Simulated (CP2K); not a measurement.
## Inner-shell spectrum of disiloxane

Aim: the absorption lines of gas-phase disiloxane (Si L₂,₃ and O K edges), atom by atom, and how they depend on functional, basis and the core-level correction.

Method: linear-response TDDFT with core-valence separation, all-electron GAPW, in CP2K 2026.2.

## 1. Starting point

Bond lengths: Si1–O2 1.652 Å, O2–Si3 1.652 Å, Si1–H4 1.483 Å, Si1–H5 1.483 Å, Si1–H6 1.483 Å, Si3–H7 1.483 Å, Si3–H8 1.483 Å, Si3–H9 1.483 Å. Angles: Si1–O2–Si3 138.5°, O2–Si1–H4 109.5°, O2–Si1–H5 109.6°, O2–Si1–H6 109.6°, H4–Si1–H5 109.4°, H4–Si1–H6 109.4°, H5–Si1–H6 109.3°, O2–Si3–H7 109.6°, O2–Si3–H8 109.5°, O2–Si3–H9 109.6°, H7–Si3–H8 109.4°, H7–Si3–H9 109.3°, H8–Si3–H9 109.4°.

## 2. Relaxing the start structure

The start structure is a rough guess, built from the bonding pattern.

run.inp reads:

```
&GLOBAL
  PROJECT mol
  RUN_TYPE GEO_OPT
  PRINT_LEVEL LOW
  PREFERRED_DIAG_LIBRARY SCALAPACK
&END GLOBAL
&MOTION
  &GEO_OPT
    OPTIMIZER BFGS
    MAX_ITER 60
    MAX_FORCE 6.0E-4
    MAX_DR 6.0E-3
    RMS_DR 3.0E-3
  &END GEO_OPT
&END MOTION
&FORCE_EVAL
  &DFT
    BASIS_SET_FILE_NAME BASIS_MOLOPT_UZH
    POTENTIAL_FILE_NAME POTENTIAL_UZH
    CHARGE 0
    &MGRID
      CUTOFF 320
      REL_CUTOFF 40
    &END MGRID
    &SCF
      EPS_SCF 1.0E-6
      MAX_SCF 60
    &END SCF
    &XC
      &XC_FUNCTIONAL PBE
      &END XC_FUNCTIONAL
    &END XC
  &END DFT
  &SUBSYS
    &CELL
      ABC 12 12 12
      PERIODIC XYZ
    &END CELL
    &TOPOLOGY
      &CENTER_COORDINATES
      &END CENTER_COORDINATES
    &END TOPOLOGY
    &COORD
      Si    1.511500   -0.322400    0.032200
      O    -0.018700   -0.249200   -0.585900
      Si   -1.514600    0.281500   -0.128300
      H     2.416800   -0.952300   -0.958900
      H     1.992300    1.047200    0.336100
      H     1.508200   -1.128600    1.276900
      H    -1.946700   -0.439100    1.093700
      H    -2.486200    0.026200   -1.218900
      H    -1.462600    1.736700    0.153000
    &END COORD
    &KIND Si
      BASIS_SET TZV2P-MOLOPT-PBE-GTH-q4
      POTENTIAL GTH-PBE-q4
    &END KIND
    &KIND O
      BASIS_SET TZV2P-MOLOPT-PBE-GTH-q6
      POTENTIAL GTH-PBE-q6
    &END KIND
    &KIND H
      BASIS_SET TZV2P-MOLOPT-PBE-GTH-q1
      POTENTIAL GTH-PBE-q1
    &END KIND
  &END SUBSYS
&END FORCE_EVAL
```

Command:

```
$ OMP_NUM_THREADS=2 cp2k.psmp -i run.inp -o run.out
```

Numbers of over 12 decimals in the logs are rounded to 6 here.

Output:

```text
 [... set-up and first SCF ...]
    12 DIIS/Diag.  0.19E-05    1.5     0.00000097       -27.4744916489 -5.32E-12
  *** SCF run converged in    12 steps ***
  Electronic density on regular grids:        -20.0000000180       -0.0000000180
  Core density on regular grids:               19.9999999980       -0.0000000020
  Total charge density on r-space grids:       -0.0000000201
  Total charge density g-space grids:          -0.0000000201
  Overlap energy of the core charge distribution:               6.6979e-08
[...]
Total charge density on r-space grids:        0.0000000348
  Total charge density g-space grids:           0.0000000348
  Overlap energy of the core charge distribution:               5.87018e-08
  Self energy of the core charge distribution:                -70.496281
  Core Hamiltonian energy:                                     19.343465
  Hartree energy:                                              31.759639
  Exchange-correlation energy:                                 -8.082082
  Total energy:                                               -27.475259
 ENERGY| Total FORCE_EVAL ( QS ) energy [hartree]            -27.475259
```

Run time: 3.2 min. Hardware: 2 threads of Intel Xeon 6975P-C (Granite Rapids), shared host; peak memory 0.97 GiB.

The optimisation converged. Bond lengths (Å): Si1–O2 1.647, O2–Si3 1.647, Si–H 1.486 to 1.492.

## 3. Si L₂,₃ edge, PBEh(45%), aug-pc-1

One atom of each bonding pattern is excited: Si1 (bonded to O and 3 H), counted 2 times.

run.inp reads:

```
&GLOBAL
  PROJECT mol
  RUN_TYPE ENERGY
  PRINT_LEVEL LOW
  PREFERRED_DIAG_LIBRARY SCALAPACK
&END GLOBAL
&FORCE_EVAL
  &DFT
    BASIS_SET_FILE_NAME EMSL_BASIS_SETS
    POTENTIAL_FILE_NAME POTENTIAL
    AUTO_BASIS RI_XAS MEDIUM
    CHARGE 0
    &MGRID
      CUTOFF 300
      REL_CUTOFF 50
      NGRIDS 5
    &END MGRID
    &QS
      METHOD GAPW
    &END QS
    &POISSON
      PERIODIC NONE
      PSOLVER WAVELET
    &END POISSON
    &SCF
      SCF_GUESS ATOMIC
      EPS_SCF 1.0E-07
      MAX_SCF 60
    &END SCF
    &RELATIVISTIC
      METHOD ZORA
      ZORA_TYPE MP
      TRANSFORMATION ATOM
    &END RELATIVISTIC
    &XC
      &XC_FUNCTIONAL
        &HYB_GGA_XC_PBEH
          _BETA 0.45
        &END HYB_GGA_XC_PBEH
      &END XC_FUNCTIONAL
      &HF
        FRACTION 0.45
        &MEMORY
          MAX_MEMORY 3600
        &END MEMORY
      &END HF
    &END XC
    &XAS_TDP
      &DONOR_STATES
        DEFINE_EXCITED BY_INDEX
        ATOM_LIST 1
        STATE_TYPES 2p
        N_SEARCH 11
        LOCALIZE
      &END DONOR_STATES
      TAMM_DANCOFF T
      N_EXCITED 16
      EXCITATIONS RCS_SINGLET
      EXCITATIONS RCS_TRIPLET
      SOC
      GRID Si 150 200
      &KERNEL
        RI_REGION 3
        &XC_FUNCTIONAL
          &HYB_GGA_XC_PBEH
            _BETA 0.45
          &END HYB_GGA_XC_PBEH
        &END XC_FUNCTIONAL
        &EXACT_EXCHANGE
          FRACTION 0.45
        &END EXACT_EXCHANGE
      &END KERNEL
    &END XAS_TDP
    &LOCALIZE
    &END LOCALIZE
  &END DFT
  &SUBSYS
    &CELL
      ABC 13 13 13
      PERIODIC NONE
    &END CELL
    &TOPOLOGY
      &CENTER_COORDINATES
      &END CENTER_COORDINATES
    &END TOPOLOGY
    &COORD
      Si    1.515458   -0.320287    0.044571
      O    -0.019996   -0.258495   -0.548677
      Si   -1.519550    0.279505   -0.130451
      H     2.382551   -0.952502   -0.984393
      H     2.007607    1.056094    0.344789
      H     1.555158   -1.126035    1.299530
      H    -1.999199   -0.424248    1.094587
      H    -2.440681    0.000046   -1.263179
      H    -1.481348    1.745923    0.143223
    &END COORD
    &KIND Si
      BASIS_SET aug-pc-1
      POTENTIAL ALL
    &END KIND
    &KIND O
      BASIS_SET aug-pc-1
      POTENTIAL ALL
    &END KIND
    &KIND H
      BASIS_SET aug-pc-1
      POTENTIAL ALL
    &END KIND
  &END SUBSYS
&END FORCE_EVAL
```

Output:

```text
[banner, memory and clock lines left out]
 [... set-up lines ...]
 [... banner ...]
 TOTAL NUMBERS AND MAXIMUM NUMBERS
  Total number of            - Atomic kinds:                                   3
                             - Atoms:                                          9
                             - Shell sets:                                    54
                             - Shells:                                        61
                             - Primitive Cartesian functions:                103
                             - Cartesian basis functions:                    137
                             - Spherical basis functions:                    131
  Maximum angular momentum of the orbital basis functions:                     2
 SCF PARAMETERS         Density guess:                                    ATOMIC
                        max_scf:                                              60
                        max_scf_history:                                       0
                        max_diis:                                              4
                        eps_scf:                                        1.00E-07
                        eps_scf_history:                                0.00E+00
                        eps_diis:                                       1.00E-01
                        eps_eigval:                                     1.00E-05
                        level_shift [a.u.]:                             0.000000
                        Mixing method:                           DIRECT_P_MIXING
                        No outer SCF
 Extrapolation method: initial_guess
 Number of electrons:                                                         42
 Number of occupied orbitals:                                                 21
 Number of molecular orbitals:                                                21
 Number of orbital functions:                                                131
 Number of independent orbital functions:                                    131
 SCF WAVEFUNCTION OPTIMIZATION
  Step     Update method      Time    Convergence         Total energy    Change
     1 P_Mix/Diag. 0.40E+00    8.0     0.30400137      -659.6583003635 -6.60E+02
     2 P_Mix/Diag. 0.40E+00    2.9     0.18338851      -659.4741011079  1.84E-01
     3 P_Mix/Diag. 0.40E+00    3.2     0.11290211      -659.4103042291  6.38E-02
     4 P_Mix/Diag. 0.40E+00    3.2     0.07087214      -659.3896832659  2.06E-02
     5 DIIS/Diag.  0.38E-02    3.4     0.05029053      -659.3839064230  5.78E-03
     6 DIIS/Diag.  0.14E-02    3.3     0.00233071      -659.3852092810 -1.30E-03
     7 DIIS/Diag.  0.23E-02    3.1     0.00474984      -659.3852033338  5.95E-06
     8 DIIS/Diag.  0.11E-02    3.2     0.00184945      -659.3852111619 -7.83E-06
     9 DIIS/Diag.  0.22E-03    3.2     0.00043756      -659.3852127684 -1.61E-06
    10 DIIS/Diag.  0.11E-04    3.0     0.00000841      -659.3852129666 -1.98E-07
    11 DIIS/Diag.  0.80E-05    3.2     0.00000334      -659.3852129668 -1.50E-10
    12 DIIS/Diag.  0.62E-05    3.1     0.00000174      -659.3852129668 -1.11E-11
    13 DIIS/Diag.  0.53E-06    3.2     0.00000025      -659.3852129668 -9.09E-12
    14 DIIS/Diag.  0.35E-07    3.3     0.00000002      -659.3852129668 -1.36E-12
  *** SCF run converged in    14 steps ***
  Electronic density on regular grids:        -27.0441516171       14.9558483829
  Core density on regular grids:               42.0000000000       -0.0000000000
  Hard and soft densities (Lebedev):         -106.3804686150      -91.4246211360
  Total Rho_soft + Rho1_hard - Rho1_soft      -41.9999990960
  Total charge density (r-space):               0.0000009040
  Total Rho_soft + Rho0_soft (g-space):         0.0000003243
  Overlap energy of the core charge distribution:               2.19622e-07
  Self energy of the core charge distribution:               -332.693778
  Core Hamiltonian energy:                                   -328.993605
  Hartree energy:                                              87.108099
  Exchange-correlation energy:                                 -8.012302
  Hartree-Fock Exchange energy:                               -23.022053
  GAPW| Exc from hard and soft atomic rho1:                   -21.452654
  GAPW| local Eh = 1 center integrals:                        -32.318919
  Total energy:                                              -659.385213
  !===========================================================================!
  !                              XAS TDP                                      !
  !    Starting TDDFPT driven X-rays absorption spectroscopy calculations     !
  !===========================================================================!
  # Create and initialize the XAS_TDP environment
 LOCALIZE| The spread relative to a set of orbitals is computed
 LOCALIZE| Orbitals to be localized: Those with index between          1 and       11
 LOCALIZE| Spread defined by the Berry phase operator
 LOCALIZE| Optimal unitary transformation generated by Jacobi algorithm
  XAS_TDP| Reference calculation: Restricted Closed-Shell Kohn-Sham
  XAS_TDP| Tamm-Dancoff Approximation (TDA): On
  XAS_TDP| Transition Dipole Representation: VELOCITY
  XAS_TDP| EPS_PGF_XAS: 1.0E-05 (= EPS_PGF_ORB)
  XAS_TDP| EPS_FILTER: 1.0E-10
  XAS_TDP| Radial Grid(s) Info: Kind,  na,  nr
                                  Si, 150, 200
  XAS_TDP| RI Region's Radius:  3.00 Ang
  XAS_TDP| XC Kernel Functional(s) used for the kernel:
 [... set-up lines ...]
  XAS_TDP| Exact Exchange Kernel: Yes
  EXACT_EXCHANGE| Scale: 0.450
  EXACT_EXCHANGE| Potential : Coulomb
  EXACT_EXCHANGE| EPS_SCREENING: 1.0E-08
  XAS_TDP| Overlap matrix occupation:  1.00
  # Localizing core orbitals for better identification
    Spread Functional     sum_in -w_i ln(|z_in|^2)    sum_in w_i(1-|z_in|^2)
                          sum_in w_i(1-|z_in|^2)/n
    Initial Spread (Berry) :                 6.0948351284        6.0184580923
                                             0.5471325538
    Localization by iterative Jacobi rotation
    Localization  for spin   1 converged in   2417 iterations
    Spread Functional     sum_in -w_i ln(|z_in|^2)    sum_in w_i(1-|z_in|^2)
                          sum_in w_i(1-|z_in|^2)/n
    Total Spread (Berry) :                   2.4312401811        2.4236479778
                                             0.2203316343
  # Diagonalize localized MOs wrt the KS matrix in the subspace of each excited
    atom for better donor state identification.
  # Assign the relevant subset of the   11  lowest energy MOs to excited atoms
                    Associated    Associated        Distance to   MO spread (Ang^2)
  Spin  MO index    atom index     atom kind    MO center (Ang)   -w_i ln(|z_ij|^2)
     1         2             1            Si          1.923E-06           4.681E-03
     1         5             1            Si          1.502E-03           1.074E-01
     1         7             1            Si          1.125E-03           1.018E-01
     1        10             1            Si          5.204E-05           1.016E-01
     1        11             1            Si          5.703E-05           1.015E-01
  # Integrating the xc kernel on the atomic grids ...
      Excited atom, natoms in RI_REGION:
                 1                    5
  # Computing the RI 3-center Coulomb integrals ...
  # Computing the RI 3-center Exchange integrals for batch    1(/   1) of 1 atoms of kind: Si
  # Start of calculations for donor state of type 2p for atom   1 of kind Si
    The following localized MO(s) have been associated with the donor state(s)
    based on the overlap with the components of a minimal STO basis:
                                             Spin   MO index     overlap(sum)
                                                1          7          1.47519
                                                1         10          1.31843
                                                1         11          1.25014
    The next best overlap for spin 1 is 0.00569 for MO with index    5
    Mulliken population analysis retricted to the associated MO(s) yields:
                                                  Spin  MO index     charge
                                                     1         7      0.999
                                                     1        10      1.000
                                                     1        11      1.000
    Calculations done:
    First singlet XAS excitation energy (eV):                101.237767
    First triplet XAS excitation energy (eV):                101.053309
    First SOC XAS excitation energy (eV):                    100.879823
  !===========================================================================!
  !     End of TDDFPT driven X-rays absorption spectroscopy calculations      !
  !===========================================================================!
 ENERGY| Total FORCE_EVAL ( QS ) energy [hartree]           -659.385213
```

It took 60 s on 2 threads; peak memory 1.4 GiB; 95 s of CPU time.

131 basis functions. The leading line of an atom is its first one with 35 % of the strongest within 2.5 eV of its lowest line over the strength cut. The first lines with a strength over 0.0003, states within 0.01 eV together:

```
                              atom  energy (eV)  states  strength, one atom
Si1 (bonded to O and 3 H), 2 alike       100.99       2              0.0043
                                         101.13       1              0.0013
                                         101.54       2              0.0037
                                         101.72       1              0.0028
                                         102.31       3              0.0156
                                         102.48       2              0.0004
                                         102.50       1              0.0017
```

Broadened with Gaussians of full width 0.5 eV, alike atoms added (oscillator strength per eV; rows of zeros left out):

```
E (eV)    sum
100.50  0.001
100.75  0.010
101.00  0.021
101.25  0.018
101.50  0.022
101.75  0.021
102.00  0.027
102.25  0.072
102.50  0.098
102.75  0.106
103.00  0.089
103.25  0.047
103.50  0.016
103.75  0.011
104.00  0.014
104.25  0.019
104.50  0.041
104.75  0.045
105.00  0.044
105.25  0.049
105.50  0.035
105.75  0.019
```

## 4. GW2X correction, Si L₂,₃ edge

Changed: GW2X switched on. The orbitals of the earlier run with this functional and basis are copied in, so most of the SCF is skipped.

Edit run.inp of step 3 so:

```diff
@@ -25,3 +25,3 @@
     &SCF
-      SCF_GUESS ATOMIC
+      SCF_GUESS RESTART
       EPS_SCF 1.0E-07
@@ -72,2 +72,4 @@
       &END KERNEL
+      &GW2X
+      &END GW2X
     &END XAS_TDP
```

Output:

```text
 [... SCF ...]
 Total energy:                                              -659.385213
 [...]
  # Start of calculations for donor state of type 2p for atom   1 of kind Si
    The following localized MO(s) have been associated with the donor state(s)
    based on the overlap with the components of a minimal STO basis:
                                             Spin   MO index     overlap(sum)
                                                1          7          1.47518
                                                1         10          1.31843
                                                1         11          1.25014
    The next best overlap for spin 1 is 0.00569 for MO with index    5
    Mulliken population analysis retricted to the associated MO(s) yields:
                                                  Spin  MO index     charge
                                                     1         7      0.999
                                                     1        10      1.000
                                                     1        11      1.000
    - GW2X correction for donor MO with spin  1 and MO index    7:
                             iteration                convergence (eV)
                                     1                        6.267446
                                     2                        0.226327
                                     3                        0.114306
                                     4                        0.012563
[...]
Final GW2X shift for this donor MO (eV):   3.930325
    - GW2X correction for donor MO with spin  1 and MO index   10:
                             iteration                convergence (eV)
[...]
Final GW2X shift for this donor MO (eV):   3.916679
    - GW2X correction for donor MO with spin  1 and MO index   11:
                             iteration                convergence (eV)
[...]
3                        0.107880
                                     4                        0.001722
      Final GW2X shift for this donor MO (eV):   3.911026
    Calculations done:
    First singlet XAS excitation energy (eV):                105.150757
    First triplet XAS excitation energy (eV):                104.982854
    First SOC XAS excitation energy (eV):                    104.804913
    Ionization potentials for XPS (GW2X + SOC):              109.117555
                                                             108.529358
                                                             108.478681
  !===========================================================================!
  !     End of TDDFPT driven X-rays absorption spectroscopy calculations      !
  !===========================================================================!
 ENERGY| Total FORCE_EVAL ( QS ) energy [hartree]           -658.058323
```

It took 22 s on 2 threads; peak memory 1.4 GiB; 33 s of CPU time.

The closing ENERGY line (-658.058 Ha) differs from the SCF total energy (-659.385 Ha); it is printed after the GW2X step and isn't used here.

The lowest line over the strength cut lies at 104.90 eV, against 100.99 eV (PBEh(45%), aug-pc-1).

Core ionisation energies at this level: Si1 108.48/108.53/109.12 eV; the 2p½ level lies 0.61 eV above the 2p3/2 pair.

(Continued in part 2 of 3.)

[Banner, clock and machine lines of the logs are left out without a mark of their own.]

[Logs are printed without paths, hosts, clocks, repeated set-up lines and the standing remarks that a program may print on its own settings, such as how far it seeks lower states.]

[Hosts, paths, dates, database ids (printed as entryN), source tags and the programs' standing remarks are cut or masked in the printed files.]
